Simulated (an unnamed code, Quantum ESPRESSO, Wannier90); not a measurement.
# Ballistic channels from Wannier functions: straight Ti chain, spacing 2.48 Å, part 3 of 5

Aim: a Wannier model and the conductance steps that follow from it, for this wire: straight Ti chain, spacing 2.48 Å.

Quantum ESPRESSO 7.5 and Wannier90 3.1.0; plane-wave DFT, PBE, GBRV ultrasoft pseudopotentials; cross-check by the unnamed code with PAW datasets.

So far. Step 2 (Self-consistent run): The run needed 16 iterations to bring the estimated error under 1e-07 Ry.

**6. Wannier functions and transport**

Level of this step: maximally localised Wannier functions and ballistic conductance; plane-wave DFT, PBE, GBRV ultrasoft pseudopotentials (Wannier90).

After disentangling and localising, transport_mode = bulk builds principal layers from hoppings within dist_cutoff and counts open channels.

The input, wan.win:

```
num_wann = 9
num_bands = 21
num_iter = 200
num_print_cycles = 20
conv_tol = 1e-8
conv_window = 5
guiding_centres = true
dis_num_iter = 1500
dis_conv_tol = 1e-8
dis_win_min = -12.5179
dis_win_max = 7.4821
dis_froz_max = -0.0179
search_shells = 120
fermi_energy = -1.5179

transport = true
transport_mode = bulk
one_dim_axis = z
dist_cutoff = 17.29
dist_cutoff_mode = one_dim
tran_win_min = -4.0
tran_win_max = 2.0
tran_energy_step = 0.02

bands_plot = true
bands_num_points = 96
begin kpoint_path
G 0.0 0.0 0.0 Z 0.0 0.0 0.5
end kpoint_path

begin projections
Ti:s;p;d
end projections

begin unit_cell_cart
ang
  8.0000000000 0.0000000000 0.0000000000
  0.0000000000 8.0000000000 0.0000000000
  0.0000000000 0.0000000000 2.4840000000
end unit_cell_cart

begin atoms_frac
  Ti 0.0000000000 0.0000000000 0.0000000000
end atoms_frac

mp_grid = 1 1 14
begin kpoints
  0.0 0.0 0.0000000000
  0.0 0.0 0.0714285714
  0.0 0.0 0.1428571429
  0.0 0.0 0.2142857143
  0.0 0.0 0.2857142857
  0.0 0.0 0.3571428571
  0.0 0.0 0.4285714286
  0.0 0.0 0.5000000000
  0.0 0.0 0.5714285714
  0.0 0.0 0.6428571429
  0.0 0.0 0.7142857143
  0.0 0.0 0.7857142857
  0.0 0.0 0.8571428571
  0.0 0.0 0.9285714286
end kpoints
```

Run with:

```bash
OMP_NUM_THREADS=1 wannier90.x wan > wan.run.log
```

Output:

```text
[banner, memory and clock lines left out]
+---------------------------------------------------+
             |                                                   |
             |                   WANNIER90                       |
             |                                                   |
             +---------------------------------------------------+
             |                                                   |
             |        Welcome to the Maximally-Localized         |
             |        Generalized Wannier Functions code         |
             |                             |
             |                                                   |
             |                                                   |
             |  Wannier90 Developer Group:                       |
             |    Giovanni Pizzi    (EPFL)                       |
             |    Valerio Vitale    (Cambridge)                  |
             |    David Vanderbilt  (Rutgers University)         |
             |    Nicola Marzari    (EPFL)                       |
             |    Ivo Souza         (Universidad del Pais Vasco) |
             |    Arash A. Mostofi  (Imperial College London)    |
             |    Jonathan R. Yates (University of Oxford)       |
             |                                                   |
             |  For the full list of Wannier90 3.x authors,      |
             |  please check the code documentation and the      |
             |  README on the GitHub page of the code            |
             |                                                   |
             |                                                   |
             |                                                   |
             |  [ref] "Wannier90 as a community code:            |
             |        new features and applications",            |
             |        165902 (2020).                             |
             |            |
             |                                                   |
             |  in any publications arising from the use of      |
             |                                                   |
             |  [ref] "Maximally Localized Generalised Wannier   |
             |         Functions for Composite Energy Bands"     |
             |         N. Marzari and D. Vanderbilt              |
             |         Phys. Rev. B 56 12847 (1997)              |
             |                                                   |
             |  [ref] "Maximally Localized Wannier Functions     |
             |         for Entangled Energy Bands"               |
             |         I. Souza, N. Marzari and D. Vanderbilt    |
             |         Phys. Rev. B 65 035109 (2001)             |
             |                                                   |
             |                                                   |
             | Copyright (c) 1996-2020                           |
             |        The Wannier90 Developer Group and          |
             |        individual contributors                    |
             |                                                   |
             |      Release: 3.1.0        5th March    2020      |
             |                                                   |
             | This program is free software; you can            |
             | redistribute it and/or modify it under the terms  |
             | of the GNU General Public License as published by |
             | the Free Software Foundation; either version 2 of |
             | the License, or (at your option) any later version|
             |                                                   |
             | This program is distributed in the hope that it   |
             | will be useful, but WITHOUT ANY WARRANTY; without |
             | even the implied warranty of MERCHANTABILITY or   |
             | FITNESS FOR A PARTICULAR PURPOSE. See the GNU     |
             | General Public License for more details.          |
             |                                                   |
             | You should have received a copy of the GNU General|
             | Public License along with this program; if not,   |
             | write to the Free Software Foundation, Inc.,      |
             | 675 Mass Ave, Cambridge, MA 02139, USA.           |
             |                                                   |
             +---------------------------------------------------+
[date or host left out]
             +---------------------------------------------------+

 ******************************************************************************
 * -> Using CODATA 2006 constant values                                       *
 *    (                      *
 * -> Using Bohr value from CODATA                                            *
 ******************************************************************************

 Running in serial (with parallel executable)

                                    ------
                                    SYSTEM
                                    ------

                              Lattice Vectors (Ang)
                    a_1     8.000000   0.000000   0.000000
                    a_2     0.000000   8.000000   0.000000
                    a_3     0.000000   0.000000   2.484000

                   Unit Cell Volume:     158.97600  (Ang^3)

                        Reciprocal-Space Vectors (Ang^-1)
                    b_1     0.785398   0.000000   0.000000
                    b_2     0.000000   0.785398   0.000000
                    b_3     0.000000   0.000000   2.529463

 *----------------------------------------------------------------------------*
 |   Site       Fractional Coordinate          Cartesian Coordinate (Ang)     |
 +----------------------------------------------------------------------------+
 | Ti   1   0.00000   0.00000   0.00000   |    0.00000   0.00000   0.00000    |
 *----------------------------------------------------------------------------*
                                ------------
                                K-POINT GRID
                                ------------

             Grid size =  1 x  1 x 14      Total points =   14

 *---------------------------------- MAIN ------------------------------------*
 |  Number of Wannier Functions               :                 9             |
 |  Number of Objective Wannier Functions     :                 9             |
 |  Number of input Bloch states              :                21             |
 |  Output verbosity (1=low, 5=high)          :                 1             |
[...]
Delta: O_D= -0.3028275E-01 O_OD= -0.2201729E+00 O_TOT= -0.2504556E+00 <-- DLTA
 Cycle:     40
[...]
Sum of centres and spreads (  0.104057,  0.264529,  3.725794 )    19.29111648

     40    -0.738E-03     0.0902019829       19.2911165022       0.71  <-- CONV
        O_D=      0.1058543 O_OD=      3.9994941 O_TOT=     19.2911165 <-- SPRD
 Delta: O_D= -0.1904266E-03 O_OD= -0.5479599E-03 O_TOT= -0.7383865E-03 <-- DLTA
 Cycle:     60
[...]
Sum of centres and spreads (  0.394683,  0.042983,  3.726153 )    19.26666269

     60    -0.145E-02     0.1144785023       19.2666627109       0.73  <-- CONV
        O_D=      0.1047191 O_OD=      3.9761756 O_TOT=     19.2666627 <-- SPRD
 Delta: O_D=  0.3399462E-03 O_OD= -0.1790897E-02 O_TOT= -0.1450951E-02 <-- DLTA
 Cycle:     80
[...]
Sum of centres and spreads (  0.450656,  0.007865,  3.726094 )    19.17677456

     80    -0.286E-02     0.1929732540       19.1767745849       0.74  <-- CONV
        O_D=      0.1189646 O_OD=      3.8720419 O_TOT=     19.1767746 <-- SPRD
 Delta: O_D=  0.3540494E-04 O_OD= -0.2890796E-02 O_TOT= -0.2855391E-02 <-- DLTA
 Cycle:    100
[...]
Sum of centres and spreads (  0.369604,  0.001559,  3.725963 )    19.14892906

    100    -0.282E-03     0.0453563726       19.1489290852       0.76  <-- CONV
        O_D=      0.1236454 O_OD=      3.8395156 O_TOT=     19.1489291 <-- SPRD
 Delta: O_D=  0.2728583E-05 O_OD= -0.2847254E-03 O_TOT= -0.2819969E-03 <-- DLTA

 Writing checkpoint file wan.chk... done

 Cycle:    120
[...]
Sum of centres and spreads (  0.349113,  0.000450,  3.726023 )    19.14608249

    120    -0.501E-04     0.0196827077       19.1460825077       0.78  <-- CONV
        O_D=      0.1239484 O_OD=      3.8363660 O_TOT=     19.1460825 <-- SPRD
 Delta: O_D= -0.5766752E-05 O_OD= -0.4431792E-04 O_TOT= -0.5008467E-04 <-- DLTA
 Cycle:    140
[...]
Sum of centres and spreads (  0.342990,  0.000060,  3.726002 )    19.14459380

    140    -0.898E-04     0.0344712685       19.1445938176       0.79  <-- CONV
        O_D=      0.1233824 O_OD=      3.8354434 O_TOT=     19.1445938 <-- SPRD
 Delta: O_D= -0.1350455E-05 O_OD= -0.8845616E-04 O_TOT= -0.8980662E-04 <-- DLTA
 Cycle:    160
[...]
Sum of centres and spreads (  0.338312,  0.000167,  3.726012 )    19.14038837

    160    -0.262E-03     0.0426195747       19.1403883905       0.81  <-- CONV
        O_D=      0.1226146 O_OD=      3.8320057 O_TOT=     19.1403884 <-- SPRD
 Delta: O_D= -0.6316839E-04 O_OD= -0.1990461E-03 O_TOT= -0.2622145E-03 <-- DLTA
 Cycle:    180
[...]
Sum of centres and spreads (  0.325872,  0.000825,  3.726017 )    19.12788526

    180    -0.716E-03     0.0735690084       19.1278852800       0.83  <-- CONV
        O_D=      0.1216245 O_OD=      3.8204927 O_TOT=     19.1278853 <-- SPRD
 Delta: O_D= -0.8010769E-05 O_OD= -0.7080325E-03 O_TOT= -0.7160433E-03 <-- DLTA
 Cycle:    200
[...]
Sum of centres and spreads (  0.289699, -0.001794,  3.725971 )    19.09325535

    200    -0.197E-02     0.1608442531       19.0932553713       0.84  <-- CONV
        O_D=      0.1210595 O_OD=      3.7864277 O_TOT=     19.0932554 <-- SPRD
 Delta: O_D= -0.4609767E-04 O_OD= -0.1923599E-02 O_TOT= -0.1969697E-02 <-- DLTA

 Writing checkpoint file wan.chk... done

 Final State
[...]
WF centre and spread    2  ( -0.138952,  2.134602,  4.968039 )     3.89495350
  WF centre and spread    3  (  1.260386, -0.000023,  0.000104 )     3.05101941
  WF centre and spread    4  ( -0.139540, -2.136859,  0.000029 )     3.88757823
  WF centre and spread    5  ( -0.071377,  0.000285,  0.000029 )     1.29618426
  WF centre and spread    6  (  0.033484,  0.000045,  0.000015 )     0.92175003
  WF centre and spread    7  ( -0.000034,  0.000059, -0.000140 )     0.90485525
  WF centre and spread    8  ( -0.434313,  0.000034, -0.000000 )     1.52891190
  WF centre and spread    9  (  0.028770, -0.000041,  0.000001 )     1.00120592
  Sum of centres and spreads (  0.289699, -0.001794,  3.725971 )    19.09325535

         Spreads (Ang^2)       Omega I      =    15.185768073
        ================       Omega D      =     0.121059550
                               Omega OD     =     3.786427748
    Final Spread (Ang^2)       Omega Total  =    19.093255371

 Writing checkpoint file wan.chk... done

 *---------------------------------------------------------------------------*
 |                               PLOTTING                                    |
 *---------------------------------------------------------------------------*

 Translated centres
    translation centre in fractional coordinate:  0.000000  0.000000  0.000000
  WF centre     1  ( -0.248726,  0.000104,  1.241895 )
  WF centre     2  ( -0.138952,  2.134602,  0.000039 )
  WF centre     3  (  1.260386, -0.000023,  0.000104 )
  WF centre     4  ( -0.139540, -2.136859,  0.000029 )
  WF centre     5  ( -0.071377,  0.000285,  0.000029 )
  WF centre     6  (  0.033484,  0.000045,  0.000015 )
  WF centre     7  ( -0.000034,  0.000059, -0.000140 )
  WF centre     8  ( -0.434313,  0.000034, -0.000000 )
  WF centre     9  (  0.028770, -0.000041,  0.000001 )

 Calculating interpolated band-structure

 *---------------------------------------------------------------------------*
 |                              TRANSPORT                                    |
 *---------------------------------------------------------------------------*

 Calculation of Quantum Conductance and DoS: bulk mode

 Maximum imaginary part of the real-space Hamiltonian:     0.024167

     Maximum real part of the real-space Hamiltonian at each lattice point
            Lattice point R           Max |H_ij(R)|
                  -8                     0.000000
                  -7                     0.003683
                  -6                     0.020412
                  -5                     0.027608
                  -4                     0.059725
                  -3                     0.117807
                  -2                     0.267499
                  -1                     1.298772
                   0                     2.102043
                   1                     1.298772
                   2                     0.267499
                   3                     0.117807
                   4                     0.059725
                   5                     0.027608
                   6                     0.020412
                   7                     0.003683
                   8                     0.000000

 Number of unit cells inside the principal layer:     7
 Number of Wannier Functions inside the principal layer:    63

 Calculating quantum conductance and density of states... done

 All done: wannier90 exiting
[key lines of the parts left out:]
|  Fermi energy (eV)                         :            -1.518             |
```

Numbers from this step:

| Item | Value |
| --- | --- |
| lead channels at the Fermi level, one spin | 5.000 |
| total spread | 19.09 Å² |
| gauge-invariant spread | 15.19 Å² |
| largest misfit to plane-wave levels between mesh points, inside the frozen window | 0.02041 eV |

Per spin. The quantum conductance of the perfect wire, open channels by energy, zero at the Fermi level:

| energy (eV) | quantum conductance of the perfect wire, open channels |
| --- | --- |
| -2.7600 | 1.9e-8 |
| -2.5000 | 1.000 |
| -2.2600 | 1 |
| -2.0000 | 1 |
| -1.7600 | 1 |
| -1.5000 | 1 |
| -1.2600 | 1 |
| -1.0200 | 1 |
| -0.7600 | 3 |
| -0.5000 | 4.00 |
| -0.2600 | 4 |
| 0.0000 | 5.00 |
| 0.2400 | 6 |
| 0.5000 | 6.00 |
| 0.7400 | 6 |
| 1.0000 | 6 |
| 1.2400 | 2.00 |
| 1.5000 | 2 |
| 1.7400 | 2 |
| 2.0000 | 2 |

Wannier functions:

| no. | x (Å) | y (Å) | z (Å) | spread (Å²) |
| --- | --- | --- | --- | --- |
| 1 | -0.2487 | 1.04e-4 | -1.242 | 2.607 |
| 2 | -0.139 | 2.135 | 4.968 | 3.895 |
| 3 | 1.26 | -2.30e-5 | 1.04e-4 | 3.051 |
| 4 | -0.1395 | -2.137 | 2.90e-5 | 3.888 |
| 5 | -0.07138 | 2.85e-4 | 2.90e-5 | 1.296 |
| 6 | 0.03348 | 4.50e-5 | 1.50e-5 | 0.9217 |
| 7 | -3.40e-5 | 5.90e-5 | -1.40e-4 | 0.9049 |
| 8 | -0.4343 | 3.40e-5 | 0 | 1.529 |
| 9 | 0.02877 | -4.10e-5 | 1.00e-6 | 1.001 |

Electronic bands along the path, in eV, zero at the Fermi level; # counts the bands kept:

| point | #1 | #2 | #3 | #4 | #5 | #6 |
| --- | --- | --- | --- | --- | --- | --- |
| Γ | -2.60 | -0.61 | -0.06 | 0.02 | 1.19 | 1.19 |
| halfway | -0.50 | 0.16 | 0.17 | 0.49 | 0.56 | 1.02 |
| Z | -0.93 | -0.93 | 1.10 | 1.15 | 2.21 | 4.08 |

The electronic bands as a text plot (rows in eV, shown from -2.6 to 3.6 only):

```
    3.5 |**                  ****                        **
    3.3 |             *******                          **
    3.0 |*************                              ***
    2.7 |                                         **
    2.5 |                                       **
    2.2 |                                     **            *****
    2.0 |                                   **           ***
    1.7 |                                ***          ***
    1.4 |                               *           **
    1.2 |***********                 ***          **  ***********
    0.9 |           *******        **       **************
    0.7 |                  **** *** ***********
    0.4 |                  ***********     **
    0.1 |*********************      **** **
   -0.1 |*********    ****             *****
   -0.4 |       ******               **     *****
   -0.6 |*******                   **           *******
   -0.9 |                        **                    **********
   -1.2 |                     ***
   -1.4 |                   **
   -1.7 |                ***
   -1.9 |             ***
   -2.2 |         ****
   -2.5 |*********
         Γ                                                      Z
```

Bands and channels are those of the Wannier model: bands that were not projected, and all outside the frozen window, are missing or only approximate.

Disentanglement stopped at its cap on iterations, so these spreads are not final.

At least 2 of the functions sit far from every atom, off the bonds: the outer window has let in states of the vacuum, so the basis is not the atomic one that was projected.

**7. Neighbour list from wannier90 -pp, with dis_froz_max − E_F = -2.0**

A sensitivity test on the input.

wan_w.win is the input of step 6 with these lines changed:

```diff
@@ -11,3 +11,3 @@
 dis_win_max = 7.4821
-dis_froz_max = -0.0179
+dis_froz_max = -3.5179
 search_shells = 120
```

Run with:

```bash
OMP_NUM_THREADS=1 wannier90.x -pp wan_w > wan_w.pp.log
```

**8. Overlaps and projections**

The same post-processing, on the changed run.

The input, wan_w.p2w.in:

```
&inputpp
  prefix = 'nscf'
  outdir = './out'
  seedname = 'wan_w'
  write_mmn = .true.
  write_amn = .true.
  write_unk = .false.
/
```

Run with:

```bash
OMP_NUM_THREADS=1 mpirun -n 2 pw2wannier90.x -in wan_w.p2w.in > wan_w.p2w.out
```

[end of part 3 of 5]

[Logs are printed without paths, hosts, clocks, repeated set-up lines and the standing remarks that a program may print on its own settings, such as how far it seeks lower states.]

[Hosts, paths, dates, database ids (printed as entryN), source tags and the programs' standing remarks are cut or masked in the printed files.]

[Maps of the electrostatic potential energy from the unnamed code leave out the sawtooth potential of an applied field or a dipole correction, so their vacuum need not be flat; planar profiles and work functions include it.]
